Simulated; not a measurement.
# Photoemission of amorphous HfO2, part 2 of 7

Wanted: XPS lines and valence band of amorphous HfO2, from a random start taken through short hot and cool dynamics. Spin–orbit coupling is left out of the bands throughout.

DFT, LDA, plane-wave PAW, scalar-relativistic; PAW set soft_1.

So far: The structure; Relaxation.

### 3. Dynamics at 3500 K

A short run with the thermostat set to 3500 K, starting from rest and too brief to equilibrate, lets the random network rearrange; the cutoff and mesh are cut down, since only a plausible structure is wanted. It starts from the last accepted geometry of the run before, which hadn't met its force target.

File input.yaml:

```yaml
crystal:
  lattice:
    - [7.9334639044, 0.0, 0.0]
    - [0.0, 7.9334639044, 0.0]
    - [0.0, 0.0, 7.9334639044]
  atoms:
    - { symbol: Hf, position: [0.85422422, 0.79150874, 0.4374407] }
    - { symbol: Hf, position: [0.16878567, -0.01657523, 0.43634988] }
    - { symbol: Hf, position: [0.34195303, 0.93644013, 0.81129908] }
    - { symbol: Hf, position: [0.96508197, 1.08128456, 0.04130302] }
    - { symbol: Hf, position: [0.82232932, 0.43115253, 0.29527871] }
    - { symbol: Hf, position: [0.26268929, 0.39212279, 0.81652656] }
    - { symbol: Hf, position: [0.45793288, 0.62103427, 0.13617255] }
    - { symbol: Hf, position: [0.73024811, 0.15738346, 0.57602304] }
    - { symbol: Hf, position: [0.70311734, 0.36488236, 0.90690776] }
    - { symbol: Hf, position: [0.9125454, 0.69614636, 1.00595239] }
    - { symbol: Hf, position: [0.41144953, 0.16642819, 0.14461073] }
    - { symbol: Hf, position: [0.32458495, 0.36267033, 0.44249713] }
    - { symbol: O, position: [0.45221583, 0.87586533, 1.01889441] }
    - { symbol: O, position: [0.11110657, 0.62170498, 0.86846756] }
    - { symbol: O, position: [0.40412108, 0.62092764, 0.37805479] }
    - { symbol: O, position: [0.25192753, 0.51303756, 0.61591003] }
    - { symbol: O, position: [-0.14797698, 0.17245166, 0.82685496] }
    - { symbol: O, position: [0.6799673, -0.07631496, 0.58234575] }
    - { symbol: O, position: [0.43671012, 0.767478, 0.49081146] }
    - { symbol: O, position: [0.94299112, 0.36034865, 0.51647931] }
    - { symbol: O, position: [0.97473854, 0.62298046, 0.23636586] }
    - { symbol: O, position: [0.53823312, 0.26482493, 0.7544804] }
    - { symbol: O, position: [0.55527498, 0.25472908, 0.4102464] }
    - { symbol: O, position: [0.22521701, 0.13021777, -0.03693154] }
    - { symbol: O, position: [0.41657415, 0.55014456, 0.90101198] }
    - { symbol: O, position: [0.06138668, 0.9208835, 0.20836308] }
    - { symbol: O, position: [0.26682431, 0.1394275, 0.62711976] }
    - { symbol: O, position: [0.80290401, 0.56430294, 0.82021877] }
    - { symbol: O, position: [0.5621155, 0.36533008, 0.11763399] }
    - { symbol: O, position: [0.06520002, 0.33882476, 0.37783206] }
    - { symbol: O, position: [-0.05894752, 0.05613916, 0.47880901] }
    - { symbol: O, position: [0.70053108, 0.62475762, 0.12634834] }
    - { symbol: O, position: [0.8044931, 0.17778968, 0.1917518] }
    - { symbol: O, position: [0.08007814, 0.77401272, 0.52605017] }
    - { symbol: O, position: [0.13306331, 0.80238709, 0.85363469] }
    - { symbol: O, position: [0.73300693, 0.58258701, 0.46647606] }
kpoints:
  mp_grid: { grid: [1, 1, 1] }
scf:
  occupations: { method: fermi_dirac, width: 0.1 }
  n_extra_bands: 24
hamiltonian:
  xc: lda
  pseudopotentials: { kind: paw, paw: { folder: soft_1 }, xc_functional: pbe }
output:
  forces: true
basis:
  ecutwfc: 320
md:
  timestep: 1.5
  n_steps: 495
  ensemble: nvt_langevin
  temperature: 3500
  seed: 1
```

The run is started by

```
dft run input.yaml --threads 8 --pin off --max-ram 23552MiB --backend cpu --events-out ev --progress --plain --runs-dir out
```

Numbers of over 12 decimals in the logs are rounded to 6 here.

The log of the run:

```text
Warning: md: disabling space-group detection — thermal motion breaks the input geometry's symmetry, so no spatial operation reduces the k-mesh or symmetrises the density; time reversal is kept, so that k and −k are solved as one point where they differ and the mesh holds both, and exact exchange and, on two spinor components, a DFT+U term hold to it where the run has them: on two components no moment then forms, and  [...]
[...]
Crystal: 36 atoms, lattice volume = 499.331 Å³
Basis set: ecut = 320 eV, 6451 PW (Γ)
Bands: 252, of which v1, the nominal top of the filled ones, is band 228 counted from 1 (227 counted from 0)
Symmetry: 1 space group operations
k-points: 1
[...]
SCF iter   1: F=—  HF=-199148.790731 eV  |F-HF|=—  |Δ(HF+E_count)|=         —  Δρ=2.28e-1  dr2=6.99e2  ethr=3.10e-3  ⟨swp⟩=6.0  Hψ=830  notcnv=0
[...]
SCF iter  20: F=-199075.115479 eV  HF=-199075.115479 eV  |F-HF|=1.31e-8  |Δ(HF+E_count)|=   2.04e-9  Δρ=1.76e-6  dr2=1.91e-8  ethr=7.89e-12  ⟨swp⟩=6.0  Hψ=748  notcnv=0
SCF 1 converged in 20 iterations: F = -199075.115479 eV  dr2 = 1.91e-8
[...]
md step     0: t =     0.00 fs  T =     0.0 K  F+E_penalty+E_count = -199075.11547941 eV  E_kin = 0.000000 eV  (20 SCF iters)
[...]
SCF iter   9: F=-199075.123697 eV  HF=-199075.123697 eV  |F-HF|=1.87e-8  |Δ(HF+E_count)|=   8.32e-9  Δρ=2.17e-6  dr2=2.59e-8  ethr=7.89e-12  ⟨swp⟩=4.0  Hψ=743  notcnv=0
SCF 2 converged in 9 iterations: F = -199075.123697 eV  dr2 = 2.59e-8
md step     1: t =     1.50 fs  T =   102.1 K  F+E_penalty+E_count = -199075.12369662 eV  E_kin = 0.474985 eV  (9 SCF iters)
[...]
SCF iter  11: F=-199075.143553 eV  HF=-199075.143553 eV  |F-HF|=2.44e-8  |Δ(HF+E_count)|=   1.04e-8  Δρ=2.75e-6  dr2=3.23e-8  ethr=7.89e-12  ⟨swp⟩=2.0  Hψ=912  notcnv=0
SCF 3 converged in 11 iterations: F = -199075.143553 eV  dr2 = 3.23e-8
md step     2: t =     3.00 fs  T =   234.7 K  F+E_penalty+E_count = -199075.14355333 eV  E_kin = 1.092217 eV  (11 SCF iters)
[... from here on, the SCF cycles and remarks between the steps are left out ...]
md step     3: t =     4.50 fs  T =   287.9 K  F+E_penalty+E_count = -199075.14376960 eV  E_kin = 1.339767 eV  (12 SCF iters)
md step     4: t =     6.00 fs  T =   355.1 K  F+E_penalty+E_count = -199075.11279664 eV  E_kin = 1.652248 eV  (12 SCF iters)
md step     5: t =     7.50 fs  T =   561.3 K  F+E_penalty+E_count = -199075.07098368 eV  E_kin = 2.612089 eV  (11 SCF iters)
md step     6: t =     9.00 fs  T =   650.5 K  F+E_penalty+E_count = -199075.03810349 eV  E_kin = 3.027044 eV  (12 SCF iters)
md step     7: t =    10.50 fs  T =   693.2 K  F+E_penalty+E_count = -199075.02412746 eV  E_kin = 3.225789 eV  (11 SCF iters)
md step     8: t =    12.00 fs  T =   820.1 K  F+E_penalty+E_count = -199075.04047018 eV  E_kin = 3.816339 eV  (12 SCF iters)
md step     9: t =    13.50 fs  T =   917.6 K  F+E_penalty+E_count = -199075.12540463 eV  E_kin = 4.270125 eV  (13 SCF iters)
md step    10: t =    15.00 fs  T =   990.1 K  F+E_penalty+E_count = -199075.29501104 eV  E_kin = 4.607132 eV  (16 SCF iters)
md step    11: t =    16.50 fs  T =  1065.4 K  F+E_penalty+E_count = -199075.55358823 eV  E_kin = 4.957854 eV  (12 SCF iters)
md step    12: t =    18.00 fs  T =  1277.0 K  F+E_penalty+E_count = -199075.87892766 eV  E_kin = 5.942260 eV  (10 SCF iters)
md step    13: t =    19.50 fs  T =  1448.7 K  F+E_penalty+E_count = -199076.25418598 eV  E_kin = 6.741330 eV  (12 SCF iters)
md step    14: t =    21.00 fs  T =  1538.5 K  F+E_penalty+E_count = -199076.62116690 eV  E_kin = 7.159021 eV  (10 SCF iters)
md step    15: t =    22.50 fs  T =  1674.8 K  F+E_penalty+E_count = -199076.90101283 eV  E_kin = 7.793524 eV  (11 SCF iters)
md step    16: t =    24.00 fs  T =  1727.2 K  F+E_penalty+E_count = -199077.09834834 eV  E_kin = 8.037226 eV  (10 SCF iters)
md step    17: t =    25.50 fs  T =  1820.0 K  F+E_penalty+E_count = -199077.25516610 eV  E_kin = 8.468996 eV  (9 SCF iters)
md step    18: t =    27.00 fs  T =  1937.9 K  F+E_penalty+E_count = -199077.39718445 eV  E_kin = 9.017870 eV  (9 SCF iters)
md step    19: t =    28.50 fs  T =  2062.9 K  F+E_penalty+E_count = -199077.56714775 eV  E_kin = 9.599616 eV  (9 SCF iters)
md step    20: t =    30.00 fs  T =  2048.4 K  F+E_penalty+E_count = -199077.78025105 eV  E_kin = 9.531875 eV  (11 SCF iters)
md step    21: t =    31.50 fs  T =  2207.7 K  F+E_penalty+E_count = -199078.06307765 eV  E_kin = 10.273365 eV  (8 SCF iters)
md step    22: t =    33.00 fs  T =  2254.0 K  F+E_penalty+E_count = -199078.38216866 eV  E_kin = 10.488739 eV  (8 SCF iters)
md step    23: t =    34.50 fs  T =  2313.9 K  F+E_penalty+E_count = -199078.69933867 eV  E_kin = 10.767539 eV  (9 SCF iters)
md step    24: t =    36.00 fs  T =  2421.2 K  F+E_penalty+E_count = -199079.01211962 eV  E_kin = 11.266877 eV  (9 SCF iters)
md step    25: t =    37.50 fs  T =  2346.9 K  F+E_penalty+E_count = -199079.28495917 eV  E_kin = 10.921169 eV  (9 SCF iters)
md step    26: t =    39.00 fs  T =  2543.4 K  F+E_penalty+E_count = -199079.52850600 eV  E_kin = 11.835377 eV  (9 SCF iters)
md step    27: t =    40.50 fs  T =  2634.3 K  F+E_penalty+E_count = -199079.72863758 eV  E_kin = 12.258129 eV  (9 SCF iters)
md step    28: t =    42.00 fs  T =  2709.7 K  F+E_penalty+E_count = -199079.85207100 eV  E_kin = 12.609232 eV  (9 SCF iters)
md step    29: t =    43.50 fs  T =  2650.8 K  F+E_penalty+E_count = -199079.83778634 eV  E_kin = 12.334982 eV  (9 SCF iters)
md step    30: t =    45.00 fs  T =  2504.3 K  F+E_penalty+E_count = -199079.65645932 eV  E_kin = 11.653318 eV  (12 SCF iters)
md step    31: t =    46.50 fs  T =  2435.5 K  F+E_penalty+E_count = -199079.37657076 eV  E_kin = 11.333079 eV  (9 SCF iters)
md step    32: t =    48.00 fs  T =  2375.6 K  F+E_penalty+E_count = -199079.07007761 eV  E_kin = 11.054507 eV  (9 SCF iters)
md step    33: t =    49.50 fs  T =  2576.6 K  F+E_penalty+E_count = -199078.77902754 eV  E_kin = 11.989850 eV  (9 SCF iters)
md step    34: t =    51.00 fs  T =  2762.1 K  F+E_penalty+E_count = -199078.53582034 eV  E_kin = 12.852997 eV  (9 SCF iters)
md step    35: t =    52.50 fs  T =  2731.6 K  F+E_penalty+E_count = -199078.36895059 eV  E_kin = 12.711221 eV  (9 SCF iters)
md step    36: t =    54.00 fs  T =  2844.4 K  F+E_penalty+E_count = -199078.32207392 eV  E_kin = 13.236128 eV  (9 SCF iters)
md step    37: t =    55.50 fs  T =  2892.3 K  F+E_penalty+E_count = -199078.42582424 eV  E_kin = 13.458974 eV  (10 SCF iters)
md step    38: t =    57.00 fs  T =  2819.7 K  F+E_penalty+E_count = -199078.59845436 eV  E_kin = 13.121002 eV  (11 SCF iters)
md step    39: t =    58.50 fs  T =  2742.6 K  F+E_penalty+E_count = -199078.80291686 eV  E_kin = 12.762320 eV  (11 SCF iters)
md step    40: t =    60.00 fs  T =  2715.8 K  F+E_penalty+E_count = -199079.10204620 eV  E_kin = 12.637692 eV  (15 SCF iters)
md step    41: t =    61.50 fs  T =  2863.4 K  F+E_penalty+E_count = -199079.50675205 eV  E_kin = 13.324383 eV  (12 SCF iters)
md step    42: t =    63.00 fs  T =  2942.7 K  F+E_penalty+E_count = -199079.99648122 eV  E_kin = 13.693373 eV  (13 SCF iters)
md step    43: t =    64.50 fs  T =  3291.7 K  F+E_penalty+E_count = -199080.57750176 eV  E_kin = 15.317339 eV  (14 SCF iters)
md step    44: t =    66.00 fs  T =  3322.2 K  F+E_penalty+E_count = -199081.23273291 eV  E_kin = 15.459427 eV  (14 SCF iters)
md step    45: t =    67.50 fs  T =  3360.7 K  F+E_penalty+E_count = -199081.88892489 eV  E_kin = 15.638494 eV  (14 SCF iters)
md step    46: t =    69.00 fs  T =  3585.0 K  F+E_penalty+E_count = -199082.55249709 eV  E_kin = 16.682241 eV  (15 SCF iters)
md step    47: t =    70.50 fs  T =  3860.2 K  F+E_penalty+E_count = -199083.19730192 eV  E_kin = 17.963119 eV  (14 SCF iters)
md step    48: t =    72.00 fs  T =  3929.6 K  F+E_penalty+E_count = -199083.72805234 eV  E_kin = 18.286052 eV  (13 SCF iters)
md step    49: t =    73.50 fs  T =  3997.9 K  F+E_penalty+E_count = -199084.06145609 eV  E_kin = 18.603856 eV  (13 SCF iters)
md step    50: t =    75.00 fs  T =  3998.7 K  F+E_penalty+E_count = -199084.11002483 eV  E_kin = 18.607315 eV  (15 SCF iters)
md step    51: t =    76.50 fs  T =  4061.2 K  F+E_penalty+E_count = -199083.90456949 eV  E_kin = 18.898417 eV  (13 SCF iters)
md step    52: t =    78.00 fs  T =  4165.2 K  F+E_penalty+E_count = -199083.56561910 eV  E_kin = 19.382047 eV  (12 SCF iters)
SCF iter   1: F=—  HF=-199083.245589 eV  |F-HF|=—  |Δ(HF+E_count)|=         —  Δρ=2.48e-3  dr2=2.96e-2  ethr=2.10e-5  ⟨swp⟩=5.0  Hψ=705  notcnv=0  defer=9
[...]
SCF iter  13: F=-199083.243561 eV  HF=-199083.243561 eV  |F-HF|=1.18e-8  |Δ(HF+E_count)|=   2.65e-9  Δρ=1.70e-6  dr2=1.64e-8  ethr=7.89e-12  ⟨swp⟩=3.0  Hψ=714  notcnv=0
SCF 54 converged in 13 iterations: F = -199083.243561 eV  dr2 = 1.64e-8
[...]
md step    53: t =    79.50 fs  T =  4097.1 K  F+E_penalty+E_count = -199083.24356111 eV  E_kin = 19.065125 eV  (13 SCF iters)
SCF iter   1: F=—  HF=-199083.002658 eV  |F-HF|=—  |Δ(HF+E_count)|=         —  Δρ=2.15e-3  dr2=1.88e-2  ethr=6.50e-5  ⟨swp⟩=4.0  Hψ=570  notcnv=0  defer=9
[...]
SCF iter   4: F=—  HF=-199083.0
```

Elapsed: 10 min, on 8 threads of Arm Neoverse V2, shared host; peak memory 0.57 GiB; 66 min of CPU time.

Rows from the run:

```tsv
time (fs)	T (K)	potential (meV/atom)
0.0	0	0.0
49.5	2577	-101.8
99.0	3867	-280.2
148.5	4038	-445.0
198.0	3974	-433.9
247.5	3665	-413.3
297.0	3441	-441.9
346.5	3398	-425.8
396.0	3373	-368.6
445.5	3925	-361.9
495.0	3517	-350.7
544.5	2262	-320.0
594.0	3361	-429.0
643.5	4024	-410.5
693.0	3805	-360.5
742.5	3232	-489.9
```

Mean square displacement at the end: Hf 0.92 Å², O 3.4 Å².

Positions (Å) and forces (eV/Å) at 742.5 fs:

```xyz
36
Lattice="7.933 0.000 0.000 0.000 7.933 0.000 0.000 0.000 7.933" Properties=species:S:1:pos:R:3:forces:R:3 pbc="T T T"
Hf    5.768    6.151    5.050   -1.071    1.554    2.297
Hf    0.355    0.773    3.274   -0.191   -1.254    3.310
Hf    2.039    6.565    6.280    0.831    0.792   -1.222
Hf    7.557    9.274    0.393    0.833   -1.553   -2.803
Hf    6.009    3.543    2.878    4.586    1.020   -4.261
Hf    1.937    3.281    6.170   -1.521    0.897    0.504
Hf    3.576    5.475    0.987    4.395    1.855   -1.868
Hf    3.716    1.004    4.066   -2.593   -5.981    0.896
Hf    5.190    3.137    7.277   -1.766    3.302   -0.416
Hf    7.574    5.664    8.479   -0.427    0.511    0.457
Hf    3.199    1.013    1.164   -1.265   -2.659    0.833
Hf    2.091    3.879    3.163   -5.434    1.920   -1.136
O     3.210    7.169    7.847   -0.123    1.179   -0.571
O    -1.198    3.791    8.248    0.711   -2.804   -1.780
O     1.946    5.434    1.856   -0.968   -1.578    1.083
O     0.421    2.920    4.745    3.753   -1.614    1.486
O    -1.937    1.451    7.095   -0.302   -1.366    0.238
O     4.071   -0.665    5.050    4.161   -2.701    1.036
O     3.695    7.390    2.318    0.301    2.676   -1.084
O     4.769    2.090    2.975   -1.189   -0.982   -0.099
O     7.990    4.294    2.914   -0.019   -0.497   -1.769
O     3.714    1.949    5.671   -1.815    4.214    4.015
O     2.174    1.816    2.831    0.388   -0.054   -0.008
O     1.147    2.340   -0.137    2.983    0.611   -1.010
O     0.978    4.957    7.311    2.371   -1.706   -3.027
O    -1.199    9.590    2.119    2.784   -0.262    1.182
O     1.937   -0.148    4.666   -3.244    1.799   -0.838
O     6.274    6.276    7.141   -0.882   -0.959   -2.313
O     3.661    4.665   -1.121   -0.361   -0.781    1.540
O     0.887    0.153    1.512    0.349    0.240    1.829
O    -0.962   -0.652    3.970    0.082    0.102    0.356
O     5.575    5.030    1.650   -2.336    2.842    1.179
O     3.842    3.181    1.241   -0.502   -0.233   -3.102
O     2.449    5.048    4.624   -0.726   -1.664    1.764
O     0.595    7.381    7.363   -1.154    0.310   -1.013
O     5.493    4.158    4.536   -0.639    2.821    4.318
```

From the last frames. Pair distribution g(r) against r; read off at these points:

```tsv
r (Å)	O–O	O–Hf	Hf–Hf
0.03	0	0	0
0.24	0	0	0
0.38	0	0	0
0.59	0	0	0
0.80	0	0	0
1.01	0	0	0
1.15	0	0	0
1.35	0	0	0
1.56	0	0	0
1.77	0	1.03	0
1.91	0	2.52	0
2.12	0	3.99	0
2.33	0.322	1.42	0
2.46	0.532	0.777	0
2.67	2.37	0.800	0
2.88	1.59	0.419	0.359
3.09	1.72	0.547	1.67
3.23	1.31	0.0954	0.286
3.44	1.07	0.337	3.79
3.51	1.37	0.505	1.46
3.64	0.860	1.18	4.94
3.78	0.851	1.11	0.694
3.85	0.921	1.46	1.07
3.99	0.561	1.08	2.43
4.13	1.15	1.00	1.75
4.20	0.859	0.859	0.676
4.41	0.869	1.52	0.460
4.55	0.649	1.21	0.385
4.62	0.991	1.69	1.21
4.76	0.758	1.53	0.0879
4.96	1.01	1.24	0.726
5.17	1.07	0.873	1.11
5.31	1.22	0.520	0.599
5.52	1.43	1.05	1.83
```

Beyond half the shortest lattice vector, 4.0 Å, g(r) counts periodic images.

A gap read on the k-mesh alone can miss the band edges.

This step gave:

| Property | Result |
| --- | --- |
| free energy | -199092.7502 eV |
| energy at zero smearing | -199092.7478 eV |
| smearing term TS | 0.004967 eV |
| Fermi energy | 11.07 eV |
| symmetry operations | 1 |
| gap on the k-mesh | 1.323 eV |

[end of part 2 of 7]

[Logs are printed without paths, hosts, clocks, repeated set-up lines and the standing remarks that a program may print on its own settings, such as how far it seeks lower states.]

[Hosts, paths, dates, database ids (printed as entryN), source tags and the programs' standing remarks are cut or masked in the printed files.]

[Maps of the electrostatic potential energy from the program leave out the sawtooth potential of an applied field or a dipole correction, so their vacuum need not be flat; work functions include it.]
